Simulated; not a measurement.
**Converging the field response of a BaCeO3 (001), BaO faces film**

Aim: a convergence study of the equivalent conductor thickness of a BaCeO3 (001), BaO faces film, with the cost of each setting.

Program: an electronic-structure code. Level of theory: plane-wave DFT, PBE, built-in PAW, in the first sound run; inputs show where later runs differ. Results are calculated unless marked as measured.

Most raw output is cut from this account.

## (1) The structure

The cell holds 12 atoms: 3 Ba, 7 O and 2 Ce. Its edges and angles: a = 4.440 Å, b = 4.440 Å, c = 26.880 Å, α = 90.0°, β = 90.0°, γ = 90.0°. It derives from BaCeO3 (perovskite BaCeO3). Vacuum lies along c.

## (2) Single point, setting first choice

The first choice: the default cutoff of 420 eV, a 6×6×1 mesh, 18 Å of vacuum, 0.1 V/Å and a tight threshold. Each later run changes one input against this one; other functionals and files bring their own cutoffs.

The input, input.yaml:

```yaml
crystal:
  lattice:
    - [4.44, 0.0, 0.0]
    - [0.0, 4.44, 0.0]
    - [0.0, 0.0, 26.88]
  atoms:
    - { symbol: Ba, position: [0.0, 0.0, 0.3348214286] }
    - { symbol: O, position: [0.5, 0.5, 0.3348214286] }
    - { symbol: Ce, position: [0.5, 0.5, 0.4174107143] }
    - { symbol: O, position: [0.0, 0.5, 0.4174107143] }
    - { symbol: O, position: [0.5, 0.0, 0.4174107143] }
    - { symbol: Ba, position: [0.0, 0.0, 0.5] }
    - { symbol: O, position: [0.5, 0.5, 0.5] }
    - { symbol: Ce, position: [0.5, 0.5, 0.5825892857] }
    - { symbol: O, position: [0.0, 0.5, 0.5825892857] }
    - { symbol: O, position: [0.5, 0.0, 0.5825892857] }
    - { symbol: Ba, position: [0.0, 0.0, 0.6651785714] }
    - { symbol: O, position: [0.5, 0.5, 0.6651785714] }
kpoints:
  mp_grid: { grid: [6, 6, 1] }
hamiltonian:
  xc: pbe
scf:
  occupations: { method: fixed }
  convergence: { dr2_threshold: 1.0e-10 }
efield:
  axis: 3
  dipole_correction: true
  ramp_position: 0.97
  ramp_width: 0.06
  amplitude: 0.1
output:
  write_potential: true
  write_density: true
  volumetric_format: npy
```

Run with:

```console
$ dft run input.yaml --threads 4 --pin off --max-ram 6144MiB --backend cpu --events-out ev --progress --plain --runs-dir out
```

Elapsed: 18 s, on 4 threads of Arm Neoverse V2, shared host; peak memory 1.1 GiB.

This step gave:

| Property | Result |
| --- | --- |
| gap on the k-mesh | 1.651 eV |
| dipole along the normal | 0.1121 e·Å |
| equivalent conductor thickness p/(ε₀AE) | 10.29 Å |

Running mean over 4.44 Å of the planar mean, with the applied field; the ramp of the sawtooth is left out. The electron's electrostatic potential energy less the highest filled level by z:

z (Å), electron's electrostatic potential energy less the highest filled level (eV) and a bar from the least value:
```
      3.5       2.45 ##########################
      4.0       2.50 ##########################
      4.5       2.54 ###########################
      5.0       2.57 ###########################
      5.5       2.56 ###########################
      6.0       2.35 ##########################
      6.5       1.62 #######################
      7.0       0.49 ##################
      7.5      -0.32 ###############
      8.0      -0.65 ##############
      8.5      -1.14 ############
      9.0      -2.46 #######
      9.5      -3.76 ##
     10.0      -4.20 
     10.5      -4.24 
     11.0      -4.21 
     11.5      -4.18 
     12.0      -4.16 
     12.5      -4.14 
     13.0      -4.13 
     13.5      -4.12 
     14.0      -4.11 #
     14.5      -4.11 #
     15.0      -4.11 #
     15.5      -4.12 
     16.0      -4.13 
     16.5      -4.14 
     17.0      -4.03 #
     17.5      -3.38 ###
     18.0      -1.93 #########
     18.5      -0.76 ##############
     19.0      -0.34 ###############
     19.5       0.11 #################
     20.0       1.11 #####################
     20.5       2.28 ##########################
     21.0       2.94 ############################
     21.5       3.16 #############################
     22.0       3.26 #############################
     22.5       3.32 ##############################
     23.0       3.37 ##############################
     23.5       3.43 ##############################
```

The dipole corresponds to a conductor 10.291 Å thick.

## (3) Single point, box 26.9 Å

input.yaml, as its differences from that of step 2:

```diff
@@ -31,2 +31,4 @@
   amplitude: 0.1
+basis:
+  ecutwfc: "250 eV"
 output:
```

Wall time 7.1 s (4 threads); peak memory 0.68 GiB; 27 s of CPU time.

The dipole corresponds to a conductor 10.345 Å thick, +0.52 % from the first choice, at 0.41 times its CPU time.

## (4) Run, box 26.9 Å

input.yaml, as its differences from that of step 3:

```diff
@@ -32,3 +32,3 @@
 basis:
-  ecutwfc: "250 eV"
+  ecutwfc: "330 eV"
 output:
```

Wall time 18 s (4 threads); peak memory 0.84 GiB.

The dipole corresponds to a conductor 10.295 Å thick, +0.04 % from the first choice, at 0.83 times its CPU time.

## (5) Run, box 26.9 Å (run 2)

input.yaml, as its differences from that of step 4:

```diff
@@ -32,3 +32,3 @@
 basis:
-  ecutwfc: "330 eV"
+  ecutwfc: "600 eV"
 output:
```

Elapsed: 30 s, on 4 threads; peak memory 1.7 GiB; 2 min of CPU time.

The dipole corresponds to a conductor 10.290 Å thick, -0.01 % from the first choice, at 1.8 times its CPU time.

## (6) Single point, box 26.9 Å (run 2)

input.yaml, as its differences from that of step 5:

```diff
@@ -19,3 +19,3 @@
 kpoints:
-  mp_grid: { grid: [6, 6, 1] }
+  mp_grid: { grid: [1, 1, 1] }
 hamiltonian:
@@ -31,4 +31,2 @@
   amplitude: 0.1
-basis:
-  ecutwfc: "600 eV"
 output:
```

The job ended after 2.2 s (4 threads; peak memory 0.48 GiB).

The dipole corresponds to a conductor 12.237 Å thick, +18.91 % from the first choice, at 0.11 times its CPU time.

## (7) Single point, box 26.9 Å (run 3)

input.yaml, as its differences from that of step 6:

```diff
@@ -19,3 +19,3 @@
 kpoints:
-  mp_grid: { grid: [1, 1, 1] }
+  mp_grid: { grid: [2, 2, 1] }
 hamiltonian:
```

Elapsed: 3.6 s, on 4 threads; peak memory 0.84 GiB; 13 s of CPU time.

The dipole corresponds to a conductor 10.385 Å thick, +0.91 % from the first choice, at 0.20 times its CPU time.

## (8) Single point, box 26.9 Å (run 4)

input.yaml, as its differences from that of step 7:

```diff
@@ -19,3 +19,3 @@
 kpoints:
-  mp_grid: { grid: [2, 2, 1] }
+  mp_grid: { grid: [3, 3, 1] }
 hamiltonian:
```

Wall time 5.7 s (4 threads); peak memory 0.75 GiB.

The dipole corresponds to a conductor 10.291 Å thick, +0.00 % from the first choice, at 0.33 times its CPU time.

## (9) Single point, box 26.9 Å (run 5)

input.yaml, as its differences from that of step 8:

```diff
@@ -19,3 +19,3 @@
 kpoints:
-  mp_grid: { grid: [3, 3, 1] }
+  mp_grid: { grid: [12, 12, 1] }
 hamiltonian:
```

Wall time 53 s (4 threads); peak memory 1.5 GiB; 3.5 min of CPU time.

The dipole corresponds to a conductor 10.291 Å thick, +0.00 % from the first choice, at 3.1 times its CPU time.

## (10) Single point, box 18.9 Å

The cell differs from the one that the last finished run ended in (c 26.880 → 18.880 Å).

input.yaml, the sections that differ from step 9:

```yaml
crystal:
  lattice:
    - [4.44, 0.0, 0.0]
    - [0.0, 4.44, 0.0]
    - [0.0, 0.0, 18.88]
  atoms:
    - { symbol: Ba, position: [0.0, 0.0, 0.2648305085] }
    - { symbol: O, position: [0.5, 0.5, 0.2648305085] }
    - { symbol: Ce, position: [0.5, 0.5, 0.3824152542] }
    - { symbol: O, position: [0.0, 0.5, 0.3824152542] }
    - { symbol: O, position: [0.5, 0.0, 0.3824152542] }
    - { symbol: Ba, position: [0.0, 0.0, 0.5] }
    - { symbol: O, position: [0.5, 0.5, 0.5] }
    - { symbol: Ce, position: [0.5, 0.5, 0.6175847458] }
    - { symbol: O, position: [0.0, 0.5, 0.6175847458] }
    - { symbol: O, position: [0.5, 0.0, 0.6175847458] }
    - { symbol: Ba, position: [0.0, 0.0, 0.7351694915] }
    - { symbol: O, position: [0.5, 0.5, 0.7351694915] }
kpoints:
  mp_grid: { grid: [6, 6, 1] }
# hamiltonian, scf, efield, output: as in step 9
```

Elapsed: 12 s, on 4 threads; peak memory 0.86 GiB; 45 s of CPU time.

The dipole corresponds to a conductor 10.190 Å thick, -0.98 % from the first choice, at 0.68 times its CPU time.

## (11) Run, box 22.9 Å

The cell differs from the one that the last finished run ended in (c 18.880 → 22.880 Å).

input.yaml, the sections that differ from step 10:

```yaml
crystal:
  lattice:
    - [4.44, 0.0, 0.0]
    - [0.0, 4.44, 0.0]
    - [0.0, 0.0, 22.88]
  atoms:
    - { symbol: Ba, position: [0.0, 0.0, 0.3059440559] }
    - { symbol: O, position: [0.5, 0.5, 0.3059440559] }
    - { symbol: Ce, position: [0.5, 0.5, 0.402972028] }
    - { symbol: O, position: [0.0, 0.5, 0.402972028] }
    - { symbol: O, position: [0.5, 0.0, 0.402972028] }
    - { symbol: Ba, position: [0.0, 0.0, 0.5] }
    - { symbol: O, position: [0.5, 0.5, 0.5] }
    - { symbol: Ce, position: [0.5, 0.5, 0.597027972] }
    - { symbol: O, position: [0.0, 0.5, 0.597027972] }
    - { symbol: O, position: [0.5, 0.0, 0.597027972] }
    - { symbol: Ba, position: [0.0, 0.0, 0.6940559441] }
    - { symbol: O, position: [0.5, 0.5, 0.6940559441] }
# kpoints, hamiltonian, scf, efield, output: as in step 10
```

Wall time 15 s (4 threads); peak memory 0.99 GiB.

The dipole corresponds to a conductor 10.281 Å thick, -0.09 % from the first choice, at 0.86 times its CPU time.

## (12) Single point, box 34.9 Å

The cell differs from the one that the last finished run ended in (c 22.880 → 34.880 Å).

input.yaml, the sections that differ from step 11:

```yaml
crystal:
  lattice:
    - [4.44, 0.0, 0.0]
    - [0.0, 4.44, 0.0]
    - [0.0, 0.0, 34.88]
  atoms:
    - { symbol: Ba, position: [0.0, 0.0, 0.372706422] }
    - { symbol: O, position: [0.5, 0.5, 0.372706422] }
    - { symbol: Ce, position: [0.5, 0.5, 0.436353211] }
    - { symbol: O, position: [0.0, 0.5, 0.436353211] }
    - { symbol: O, position: [0.5, 0.0, 0.436353211] }
    - { symbol: Ba, position: [0.0, 0.0, 0.5] }
    - { symbol: O, position: [0.5, 0.5, 0.5] }
    - { symbol: Ce, position: [0.5, 0.5, 0.563646789] }
    - { symbol: O, position: [0.0, 0.5, 0.563646789] }
    - { symbol: O, position: [0.5, 0.0, 0.563646789] }
    - { symbol: Ba, position: [0.0, 0.0, 0.627293578] }
    - { symbol: O, position: [0.5, 0.5, 0.627293578] }
# kpoints, hamiltonian, scf, efield, output: as in step 11
```

The job ended after 24 s (4 threads; peak memory 1.4 GiB; 94 s of CPU time).

The dipole corresponds to a conductor 10.291 Å thick, -0.00 % from the first choice, at 1.4 times its CPU time.

## (13) Single point, box 26.9 Å (run 6)

input.yaml, the sections that differ from step 12:

```yaml
crystal:
  lattice:
    - [4.44, 0.0, 0.0]
    - [0.0, 4.44, 0.0]
    - [0.0, 0.0, 26.88]
  atoms:
    - { symbol: Ba, position: [0.0, 0.0, 0.3348214286] }
    - { symbol: O, position: [0.5, 0.5, 0.3348214286] }
    - { symbol: Ce, position: [0.5, 0.5, 0.4174107143] }
    - { symbol: O, position: [0.0, 0.5, 0.4174107143] }
    - { symbol: O, position: [0.5, 0.0, 0.4174107143] }
    - { symbol: Ba, position: [0.0, 0.0, 0.5] }
    - { symbol: O, position: [0.5, 0.5, 0.5] }
    - { symbol: Ce, position: [0.5, 0.5, 0.5825892857] }
    - { symbol: O, position: [0.0, 0.5, 0.5825892857] }
    - { symbol: O, position: [0.5, 0.0, 0.5825892857] }
    - { symbol: Ba, position: [0.0, 0.0, 0.6651785714] }
    - { symbol: O, position: [0.5, 0.5, 0.6651785714] }
efield:
  axis: 3
  dipole_correction: true
  ramp_position: 0.97
  ramp_width: 0.06
  amplitude: 0.005
# kpoints, hamiltonian, scf, output: as in step 12
```

The job ended after 18 s (4 threads; peak memory 1.1 GiB).

The dipole corresponds to a conductor 10.284 Å thick, -0.06 % from the first choice, at 1.0 times its CPU time.

## (14) Run, box 26.9 Å (run 3)

input.yaml, as its differences from that of step 13:

```diff
@@ -30,3 +30,3 @@
   ramp_width: 0.06
-  amplitude: 0.005
+  amplitude: 0.03
 output:
```

Wall time 18 s (4 threads); peak memory 1.1 GiB; 68 s of CPU time.

The dipole corresponds to a conductor 10.285 Å thick, -0.06 % from the first choice, at 1.0 times its CPU time.

## (15) Run, box 26.9 Å (run 4)

input.yaml, as its differences from that of step 14:

```diff
@@ -30,3 +30,3 @@
   ramp_width: 0.06
-  amplitude: 0.03
+  amplitude: 0.3
 output:
```

Run time: 18 s. Hardware: 4 threads; peak memory 1.1 GiB; 69 s of CPU time.

The dipole corresponds to a conductor 10.358 Å thick, +0.65 % from the first choice, at 1.0 times its CPU time.

## (16) Run, box 26.9 Å (run 5)

input.yaml, as its differences from that of step 15:

```diff
@@ -24,3 +24,3 @@
   occupations: { method: fixed }
-  convergence: { dr2_threshold: 1.0e-10 }
+  convergence: { dr2_threshold: 0.0001 }
 efield:
@@ -30,3 +30,3 @@
   ramp_width: 0.06
-  amplitude: 0.3
+  amplitude: 0.1
 output:
```

It took 16 s on 4 threads; peak memory 1.1 GiB.

The dipole corresponds to a conductor 10.278 Å thick, -0.13 % from the first choice, at 0.95 times its CPU time.

## (17) Run, box 26.9 Å (run 6)

input.yaml, as its differences from that of step 16:

```diff
@@ -24,3 +24,3 @@
   occupations: { method: fixed }
-  convergence: { dr2_threshold: 0.0001 }
+  convergence: { dr2_threshold: 1.0e-06 }
 efield:
```

The job ended after 18 s (4 threads; peak memory 1.1 GiB; 66 s of CPU time).

The dipole corresponds to a conductor 10.294 Å thick, +0.03 % from the first choice, at 1.00 times its CPU time.

## (18) Single point, box 26.9 Å (run 7)

input.yaml, as its differences from that of step 17:

```diff
@@ -24,3 +24,3 @@
   occupations: { method: fixed }
-  convergence: { dr2_threshold: 1.0e-06 }
+  convergence: { dr2_threshold: 1.0e-08 }
 efield:
```

It took 17 s on 4 threads; peak memory 1.1 GiB.

The dipole corresponds to a conductor 10.291 Å thick, +0.00 % from the first choice, at 1.0 times its CPU time.

## (19) Single point, box 26.9 Å (run 8)

This step: plane-wave DFT, LDA, built-in PAW.

input.yaml, as its differences from that of step 18:

```diff
@@ -21,6 +21,6 @@
 hamiltonian:
-  xc: pbe
+  xc: lda
 scf:
   occupations: { method: fixed }
-  convergence: { dr2_threshold: 1.0e-08 }
+  convergence: { dr2_threshold: 1.0e-10 }
 efield:
```

It took 18 s on 4 threads; peak memory 1.1 GiB.

The dipole corresponds to a conductor 10.208 Å thick, -0.81 % from the first choice, at 1.0 times its CPU time.

## (20) Single point, box 26.9 Å (run 9)

This step: plane-wave DFT, PBE, norm-conserving.

input.yaml, as its differences from that of step 19:

```diff
@@ -21,3 +21,4 @@
 hamiltonian:
-  xc: lda
+  xc: pbe
+  pseudopotentials: { kind: nc }
 scf:
```

It took 0.03 s on 4 threads; peak memory 0.063 GiB.

The program refused the input before any cycle.

The program's message: “Error: no pseudopotential record for Ce at <dir> Nothing was run.”

## (21) Single point, box 26.9 Å (run 10)

This step: plane-wave DFT, PBE, JTH PAW.

input.yaml, as its differences from that of step 20:

```diff
@@ -22,3 +22,3 @@
   xc: pbe
-  pseudopotentials: { kind: nc }
+  pseudopotentials: { kind: paw, source: jth }
 scf:
```

Run time: 1.9 min. Hardware: 4 threads; peak memory 3.6 GiB; 7.5 min of CPU time.

The dipole corresponds to a conductor 10.340 Å thick, +0.47 % from the first choice, at 6.8 times its CPU time.

## (22) The series together

Times are for 4 threads of Arm Neoverse V2, shared host. The runs compared:

```
no.                   setting  equivalent conductor thickness p/(ε₀AE) (Å)     time  memory (GiB)
  1              first choice                                        10.29     18 s           1.1
  2             cutoff 250 eV                                        10.34    7.1 s          0.68
  3             cutoff 330 eV                                        10.30     18 s          0.84
  4             cutoff 600 eV                                        10.29     30 s           1.7
  5                  mesh 1x1                                        12.24    2.2 s          0.48
  6                  mesh 2x2                                        10.39    3.6 s          0.84
  7                  mesh 3x3                                        10.29    5.7 s          0.75
  8                mesh 12x12                                        10.29     53 s           1.5
  9               vacuum 10 Å                                        10.19     12 s          0.86
 10               vacuum 14 Å                                        10.28     15 s          0.99
 11               vacuum 26 Å                                        10.29     24 s           1.4
 12           field 0.005 V/Å                                        10.28     18 s           1.1
 13            field 0.03 V/Å                                        10.29     18 s           1.1
 14             field 0.3 V/Å                                        10.36     18 s           1.1
 15    SCF threshold 1e-04 eV                                        10.28     16 s           1.1
 16    SCF threshold 1e-06 eV                                        10.29     18 s           1.1
 17    SCF threshold 1e-08 eV                                        10.29     17 s           1.1
 18  LDA, built-in PAW (420 eV)                                        10.21     18 s           1.1
 19    PBE, JTH PAW (1380 eV)                                        10.34  1.9 min           3.6
```

## (23) Outcome

```
equivalent conductor thickness, first choice             : 10.29 Å
equivalent conductor thickness, cutoff 600 eV            : 10.29 Å
equivalent conductor thickness, mesh 1x1                 : 12.24 Å
equivalent conductor thickness, vacuum 26 Å              : 10.29 Å
equivalent conductor thickness, LDA, built-in PAW (420 eV) : 10.21 Å
```

In words: The first choice gives 10.29 Å. Numerical settings off by more than 1 % against it: mesh 1x1 (+18.9 %). The cheapest single change that stays within 0.5 % is mesh 3x3, at 33 % of the CPU time. Functionals and files move it by -0.8 % (LDA, built-in PAW (420 eV)) and +0.5 % (PBE, JTH PAW (1380 eV)). The film is symmetric and its atoms are held, so the dipole is the electronic response to the field alone. Times of a few seconds on a shared host rank the settings only roughly. In 1 run of the series (vacuum 10 Å) the program warns that electrons reach the sawtooth's ramp, which makes dipole and work function less sure.

[Logs are printed without paths, hosts, clocks, repeated set-up lines and the standing remarks that a program may print on its own settings, such as how far it seeks lower states.]

[Hosts, paths, dates, database ids (printed as entryN), source tags and the programs' standing remarks are cut or masked in the printed files.]

[Maps of the electrostatic potential energy from the program leave out the sawtooth potential of an applied field or a dipole correction, so their vacuum need not be flat; planar profiles and work functions include it.]
